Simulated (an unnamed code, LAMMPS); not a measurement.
# A ladder of settings on Li+ FSI- in diethyl carbonate and trimethyl phosphate at 300 K (161 atoms), part 3 of 4

One fixed geometry of Li+ FSI- in diethyl carbonate and trimethyl phosphate at 300 K (161 atoms) is solved on a ladder of settings. A setting counts as converged where the r.m.s. difference of forces stays under 1 % of the r.m.s. force.

unnamed code; Kohn-Sham DFT, PBE+D4, PAW (set soft_2), plane waves.

The cell: 34 C, 35 O, 77 H, 3 P, 2 N, 4 S, 4 F and 2 Li. The network of contacts between molecules at the start is that of the classical potential that made the cell. The density was typed from a rule of thumb and may lie off the real one at this temperature. Sampling is at Γ alone, for a cell whose shortest periodic width is 12 Å.

So far. Step 6 (Charge -1 (smearing 0.025 eV, spin polarised)): Forces differ from the reference by 84 meV/Å r.m.s., 8.1 % of their size. It took 1.3 times the reference's time (shared host, so rough). The charged cell sits on a uniform background, and 2 levels, counted over both spins, are partly filled, with a moment of 0.00 μB; smearing, self-interaction or a start without moments can each leave the charge so.

**8. Support functions medium**

The cell is solved in localised support functions. Besides, the program derives a nominal cutoff of 631 eV for this run, against the reference's 420.

This step: Kohn-Sham DFT, PBE+D4, PAW (set soft_2), localised support functions (medium) (unnamed code).

The input, input.yaml:

```yaml
crystal:
  lattice:
    - [12.41458, 0.0, 0.0]
    - [0.0, 12.41458, 0.0]
    - [0.0, 0.0, 12.41458]
  atoms:
    [... the 161 atom lines of step 3 ...]
kpoints:
  mp_grid: { grid: [1, 1, 1] }
hamiltonian:
  xc: pbe
  dispersion: d4
scf:
  occupations: { method: fermi_dirac, width: 0.05 }
  eigensolver: { kind: { support_functions: { accuracy: medium } } }
  max_iter: 150
output:
  forces: true
  stress: true
  populations: true
  dos:
    method: { smearing: { sigma: 0.08 } }
    de: 0.1
    projected: { site_lists: { C: [C], F: [F], H: [H], Li: [Li], "N": ["N"] } }
  eigenvalues: true
```

The run is started by

```bash
dft run input.yaml --threads 4 --pin off --max-ram 15872MiB --backend cpu --events-out ev --progress --plain --runs-dir out
```

Numbers of over 12 decimals in the logs are rounded to 6 here.

The program printed:

```text
Warning: scf.eigensolver.kind.support_functions: disabling space-group detection — the functions' gradient is summed over unrotated k-points, so no spatial operation reduces the k-mesh or symmetrises the density; time reversal is kept, so that k and −k are solved as one point where they differ and the mesh holds both, and exact exchange and, on two spinor components, a DFT+U term hold to it where the run has them: [...]
Warning: basis.ecutwfc = 631 eV, auto-derived: no grid that the accuracy of the support functions lays serves the files at the lower one that their records recommend; a deck with other species or settings can derive another value
settings of this run that can trade accuracy for cost: scf.eigensolver.kind.support_functions [...]
[...]
Crystal: 161 atoms, lattice volume = 1913.357 Å³
Basis set: ecut = 631 eV, 68891 PW (Γ), exchange–correlation on 216×216×216 points (8 copies of the dense FFT grid, shifted against one another)
Bands: 304, of which v1, the nominal top of the filled ones, is band 253 counted from 1 (252 counted from 0)
Symmetry: 1 space group operations
k-points: 1
[...]
SCF iter   1: F=—  HF=-39977.232485 eV  |F-HF|=—  |Δ(HF+E_count)|=         —  Δρ=1.27e-1  dr2=4.24e2  ethr=1.00e-1
[...]
SCF iter  15: F=—  HF=-39903.466002 eV  |F-HF|=—  |Δ(HF+E_count)|=   1.53e-3  Δρ=1.16e-5  dr2=7.76e-6  ethr=5.64e-9  κ⁻¹=1.0e-4(r=7)
SCF iter  16: F=-39903.468454 eV  HF=-39903.468456 eV  |F-HF|=1.89e-6  |Δ(HF+E_count)|=   2.45e-3  Δρ=1.07e-5  dr2=3.10e-6  ethr=1.53e-9
SCF 1 converged in 16 iterations: F = -39903.488100 eV  dr2 = 3.10e-6
[...]
output.dos: on the support functions the solved levels are converged up to 4.701 eV from the Fermi level, so that the curves end at 4.207 eV, below the run's highest bands: a larger scf.n_extra_bands or scf.max_iter (beside forces or a stress its default or more) can extend them
SCF converged after 16 iterations
Stability not checked: this state was not tested for a lower state beside it, because the mixer in use, unlike msr1, does not test its closes by its own steps (another_mixer; see scf.mixing.algorithm and scf.lower_state_search)
Free energy (F): -39903.488100 eV
[...]
Internal energy: -39903.488100 eV  (E = F + TS)
E sigma→0 (E₀):  -39903.488100 eV
Fermi energy:    1.183466 eV
[...]
Σ components = -39903.488100   (vs F -39903.488100, Δ=0.00e0)
--- Forces (eV/Å), atoms counted from 1 ---
  atom   1  C      0.32045328    -0.68841123    -0.12888289
  atom   2  C     -3.82025188     0.36394371     1.73309502
  atom   3  O      0.24991934     0.11425816    -0.19936549
  atom   4  C      1.00420853    -1.62735012     0.09220533
[...]
atom 161  Li     0.10570554     0.03558800    -0.35456139
  max |Σ_I F_I| component: 3.56e-3 eV/Å
--- Stress (GPa, compression-positive) ---
        2.054519       0.065733       1.816067
        0.065732       0.353124      -0.051505
        1.816067      -0.051504       0.765264
  P = ⅓ Tr σ = 1.0576 GPa (10.576 kbar)
--- Band table (eV) ---
[...]
--- Löwdin populations: 161 sites ---
  site symbol       q [e]
     0      C      4.4408
     1      C      4.0355
     2      O      6.2463
[...]
160     Li      2.2406
  spilling = 0.015802 (of n_electrons = 506.000000)
[...]
```

It took 3.3 min on 4 threads of Arm Neoverse V2, shared host; peak memory 4.4 GiB.

The program notes that the band table was not solved further than the SCF left it and it switched symmetry off.

Keys that differ from the reference: support_functions.accuracy = "medium" and scf.max_iter = 150.

Forces differ from the reference by 5.1 meV/Å r.m.s., 0.49 % of their size, within a tolerance of 1 %; the energy by -4.3 meV/atom and the pressure by -0.028 GPa. It took 3.3 min and 16 cycles; the reference's time can't be set against it, since the two runs asked for unlike analyses.

**9. Cutoff 250 eV**

A lower cutoff means fewer plane waves; the question is what that does to the forces. It goes from 420 to 250 eV.

This step: Kohn-Sham DFT, PBE+D4, PAW (set soft_2), plane waves (unnamed code).

input.yaml, as its differences from that of step 8:

```diff
@@ -14,4 +14,2 @@
   occupations: { method: fermi_dirac, width: 0.05 }
-  eigensolver: { kind: { support_functions: { accuracy: medium } } }
-  max_iter: 150
 output:
@@ -25 +23,3 @@
   eigenvalues: true
+basis:
+  ecutwfc: "250 eV"
```

The program printed:

```text
Warning: basis.ecutwfc = 250 eV is below the records' recommended 420 eV, and the density's cutoff is lower with it unless basis.ecutrho_ratio is high enough to keep the records' density cutoff: compare with a run at a higher cutoff
[...]
Crystal: 161 atoms, lattice volume = 1913.357 Å³
Basis set: ecut = 250 eV, 17077 PW (Γ), exchange–correlation on 144×144×144 points (8 copies of the dense FFT grid, shifted against one another)
Bands: 414, of which v1, the nominal top of the filled ones, is band 253 counted from 1 (252 counted from 0)
Symmetry: 1 space group operations
[...]
k-points: 1
[...]
SCF iter   1: F=—  HF=-39796.393128 eV  |F-HF|=—  |Δ(HF+E_count)|=         —  Δρ=3.89e-2  dr2=9.07e0  ethr=1.77e-3  ⟨swp⟩=8.0  Hψ=2179  notcnv=0  defer=15
[...]
SCF iter  11: F=-39794.027146 eV  HF=-39794.027146 eV  |F-HF|=3.13e-8  |Δ(HF+E_count)|=   5.21e-8  Δρ=1.84e-6  dr2=6.93e-8  ethr=1.98e-11  ⟨swp⟩=15.0  Hψ=3089  notcnv=0
SCF 1 converged in 11 iterations: F = -39794.027146 eV  dr2 = 6.93e-8
[...]
SCF converged after 11 iterations
Free energy (F): -39794.027146 eV
[...]
Internal energy: -39794.027146 eV  (E = F + TS)
E sigma→0 (E₀):  -39794.027146 eV
Fermi energy:    1.180412 eV
[...]
--- Forces (eV/Å), atoms counted from 1 ---
  atom   1  C      0.16819127    -0.51056631    -0.15679136
  atom   2  C     -4.04083047    -0.17202529     1.14796188
  atom   3  O      0.50133640     0.97984714     0.37411603
  atom   4  C      1.01559052    -2.32667893    -0.16902146
  atom   5  O     -0.19011265     1.68200952     0.35828834
  atom   6  O      0.44211399    -0.12829433     0.33336337
  atom   7  C      0.24694363    -1.72433307    -2.13952073
  atom   8  C      1.54267770     2.86287166     1.63119753
  atom   9  H      0.49490641     0.10277225    -0.43702260
  atom  10  H     -0.58286877    -0.10330862    -0.20115490
  atom  11  H     -0.06687979     0.73611374    -0.04845162
  atom  12  H      0.88916911    -0.09337052    -0.79985517
  atom  13  H      0.62236631    -0.43767468    -0.63096685
  atom  14  H     -0.55325432    -0.05042837    -0.74219212
[...]
atom 160  Li     0.13060101     0.16407894    -0.28074747
  atom 161  Li     0.01512344     0.04417719    -0.35149344
  max |Σ_I F_I| component: 6.01e-4 eV/Å
--- Stress (GPa, compression-positive) ---
        4.387761       0.175883       1.967680
        0.175883       2.710943       0.161235
        1.967680       0.161236       3.690142
  P = ⅓ Tr σ = 3.5963 GPa (35.963 kbar)
--- Band table (eV) ---
[...]
--- Löwdin populations: 161 sites ---
  site symbol       q [e]
     0      C      4.4438
     1      C      4.0270
     2      O      6.2671
[...]
160     Li      2.2325
  spilling = 0.015225 (of n_electrons = 506.000000)
```

Elapsed: 22 s, on 4 threads; peak memory 1.4 GiB.

The program notes that the cutoff lies under the one recommended for these potentials.

Forces differ from the reference by 332 meV/Å r.m.s., 32 % of their size, far over a tolerance of 1 %; the energy by +676 meV/atom, the pressure by +2.5 GPa and the gap by -0.073 eV. The setting is coarser than the default on purpose.

**10. Accuracy high**

The program's preset is set to high. The cutoff stays at 420 eV, so this doesn't test the plane-wave basis.

input.yaml, the sections that differ from step 9:

```yaml
output:
  forces: true
  stress: true
  populations: intrinsic
  dos:
    method: { smearing: { sigma: 0.1 } }
    de: 0.1
    projected: { site_lists: { C: [C], F: [F], H: [H], Li: [Li], "N": ["N"] } }
  eigenvalues: true
accuracy: high
# crystal, kpoints, hamiltonian, scf: as in step 9
# basis: removed
```

The program printed:

```text
[...]
Crystal: 161 atoms, lattice volume = 1913.357 Å³
Basis set: ecut = 420 eV, 37529 PW (Γ), exchange–correlation on 192×192×192 points (8 copies of the dense FFT grid, shifted against one another)
Bands: 414, of which v1, the nominal top of the filled ones, is band 253 counted from 1 (252 counted from 0)
Symmetry: 1 space group operations
[...]
k-points: 1
[...]
SCF iter   1: F=—  HF=-39903.056262 eV  |F-HF|=—  |Δ(HF+E_count)|=         —  Δρ=4.93e-3  dr2=7.66e-1  ethr=1.77e-3  ⟨swp⟩=7.0  Hψ=2046  notcnv=0  defer=118
[...]
SCF iter  12: F=—  HF=-39902.792515 eV  |F-HF|=—  |Δ(HF+E_count)|=   1.32e-9  Δρ=5.43e-7  dr2=5.03e-9  ethr=4.19e-12  ⟨swp⟩=2.0  Hψ=512  notcnv=0
SCF iter  13: F=-39902.792515 eV  HF=-39902.792515 eV  |F-HF|=4.66e-10  |Δ(HF+E_count)|=  6.40e-10  Δρ=2.41e-7  dr2=9.81e-10  ethr=1.00e-12  ⟨swp⟩=4.0  Hψ=1121  notcnv=0
SCF 1 converged in 13 iterations: F = -39902.792515 eV  dr2 = 9.81e-10
[...]
SCF converged after 13 iterations
Free energy (F): -39902.792515 eV
[...]
Internal energy: -39902.792515 eV  (E = F + TS)
E sigma→0 (E₀):  -39902.792515 eV
Fermi energy:    1.183015 eV
[...]
Σ components = -39902.792515   (vs F -39902.792515, Δ=0.00e0)
--- Forces (eV/Å), atoms counted from 1 ---
  atom   1  C      0.32873367    -0.69487285    -0.12702897
  atom   2  C     -3.82382275     0.37328401     1.73558121
  atom   3  O      0.24554995     0.11821492    -0.19969091
  atom   4  C      1.00485630    -1.62078913     0.09479691
[...]
atom 161  Li     0.10531039     0.03594850    -0.35416669
  max |Σ_I F_I| component: 3.63e-5 eV/Å
--- Stress (GPa, compression-positive) ---
        2.084542       0.064362       1.810656
        0.064362       0.381079      -0.052230
        1.810657      -0.052229       0.790052
  P = ⅓ Tr σ = 1.0852 GPa (10.852 kbar)
--- Band table (eV) ---
[...]
--- intrinsic populations: 161 sites ---
  site symbol       q [e]
     0      C      4.5133
     1      C      4.1015
     2      O      6.3073
[...]
160     Li      2.2414
  spilling = -0.000000 (of n_electrons = 506.000000)
```

Run time: 40 s. Hardware: 4 threads; peak memory 2.7 GiB; 2.6 min of CPU time.

Forces differ from the reference by 0.007 meV/Å r.m.s., 7.0e-4 % of their size, well within a tolerance of 1 %.

**11. Functional RPBE+D4**

This functional strengthens the gradient correction of exchange, which tends to weaken binding against PBE. Besides, the parameters of the dispersion term change with the functional.

This step: Kohn-Sham DFT, RPBE+D4, PAW (set soft_2), plane waves (unnamed code).

input.yaml, as its differences from that of step 10:

```diff
@@ -10,3 +10,3 @@
 hamiltonian:
-  xc: pbe
+  xc: rpbe
   dispersion: d4
@@ -17,3 +17,3 @@
   stress: true
-  populations: intrinsic
+  populations: true
   dos:
@@ -23,2 +23 @@
   eigenvalues: true
-accuracy: high
```

The program printed:

```text
[...]
Crystal: 161 atoms, lattice volume = 1913.357 Å³
Basis set: ecut = 420 eV, 37529 PW (Γ), exchange–correlation on 180×180×180 points (8 copies of the dense FFT grid, shifted against one another)
Bands: 414, of which v1, the nominal top of the filled ones, is band 253 counted from 1 (252 counted from 0)
Symmetry: 1 space group operations
[...]
k-points: 1
[...]
SCF iter   1: F=—  HF=-40069.839540 eV  |F-HF|=—  |Δ(HF+E_count)|=         —  Δρ=5.83e-3  dr2=8.37e-1  ethr=1.77e-3  ⟨swp⟩=6.0  Hψ=1998  notcnv=0  defer=114
[...]
SCF iter  10: F=—  HF=-40069.555471 eV  |F-HF|=—  |Δ(HF+E_count)|=   4.19e-7  Δρ=3.63e-6  dr2=2.31e-7  ethr=1.81e-10  ⟨swp⟩=2.0  Hψ=504  notcnv=0  defer=152
SCF iter  11: F=-40069.555471 eV  HF=-40069.555471 eV  |F-HF|=2.75e-8  |Δ(HF+E_count)|=   1.19e-7  Δρ=1.05e-6  dr2=2.12e-8  ethr=1.98e-11  ⟨swp⟩=17.0  Hψ=2962  notcnv=0
SCF 1 converged in 11 iterations: F = -40069.555471 eV  dr2 = 2.12e-8
[...]
SCF converged after 11 iterations
Free energy (F): -40069.555471 eV
[...]
Internal energy: -40069.555471 eV  (E = F + TS)
E sigma→0 (E₀):  -40069.555471 eV
Fermi energy:    1.339758 eV
[...]
Σ components = -40069.555471   (vs F -40069.555471, Δ=0.00e0)
--- Forces (eV/Å), atoms counted from 1 ---
  atom   1  C      0.22707763    -0.58462041    -0.13530726
  atom   2  C     -3.81868198     0.17713614     1.61277781
  atom   3  O      0.14498555     0.35695935    -0.08792773
  atom   4  C      1.03654700    -1.68588056     0.07684411
[...]
atom 161  Li     0.12592425     0.03476223    -0.34366963
  max |Σ_I F_I| component: 1.38e-4 eV/Å
--- Stress (GPa, compression-positive) ---
        2.718771       0.074337       1.893551
        0.074336       0.952247      -0.021181
        1.893552      -0.021180       1.469180
  P = ⅓ Tr σ = 1.7134 GPa (17.134 kbar)
--- Band table (eV) ---
[...]
--- Löwdin populations: 161 sites ---
  site symbol       q [e]
     0      C      4.4272
     1      C      4.0248
     2      O      6.2497
[...]
160     Li      2.2328
  spilling = 0.016111 (of n_electrons = 506.000000)
```

Wall time 35 s (4 threads); peak memory 2.7 GiB.

Forces differ from the reference by 84 meV/Å r.m.s., 8.0 % of their size; the pressure by +0.63 GPa and the gap by +0.043 eV.

**12. The ladder side by side**

Each row is set against the plane-wave reference (Kohn-Sham DFT, PBE+D4, PAW (set soft_2), plane waves; r.m.s. force component 1.05 eV/Å). Energies are set beside the reference only for runs with its functional, potentials and electron count. The program adds a Pulay correction for the finite basis to its stress, so pressure follows the cutoff otherwise than in a code without one. Times are for 4 threads of Arm Neoverse V2, shared host. The reference's time includes grids, which some other runs skip.

| run | Δ force, r.m.s. (meV/Å) | share of r.m.s. force (%) | Δ energy (meV/atom) | Δ pressure (GPa) | Δ gap (eV) | cycles | time | host memory (GiB) |
| --- | --- | --- | --- | --- | --- | --- | --- | --- |
| reference | - | - | - | - | - | 11 | 44 s | 2.7 |
| own harder PAW set (1050 eV) | 9.14 | 0.874 | - | -1.0e-4 | 0.0083 | 19 | 3.5 min | 10 |
| functional r2SCAN+D4 (500 eV) | 224 | 21.4 | - | -2.14 | 0.608 | 11 | 76 s | 5.5 |
| charge -1 (smearing 0.025 eV, spin polarised) | 84.5 | 8.08 | - | - | - | 20 | 59 s | 4.1 |
| cutoff 500 eV | 3.9 | 0.373 | -2.86 | -0.0139 | 0.0015 | 11 | 39 s | 3.3 |
| support functions medium | 5.12 | 0.490 | -4.32 | -0.0276 | 0.0011 | 16 | 3.3 min | 4.4 |
| cutoff 250 eV | 332 | 31.7 | 676 | 2.51 | -0.0735 | 11 | 22 s | 1.4 |
| accuracy high | 0.007 | 7.0e-4 | 0 | 0 | -1.0e-4 | 13 | 40 s | 2.7 |
| functional RPBE+D4 | 83.6 | 7.99 | - | 0.628 | 0.043 | 11 | 35 s | 2.7 |

[end of part 3 of 4]

[Logs are printed without paths, hosts, clocks, repeated set-up lines and the standing remarks that a program may print on its own settings, such as how far it seeks lower states.]

[Hosts, paths, dates, database ids (printed as entryN), source tags and the programs' standing remarks are cut or masked in the printed files.]
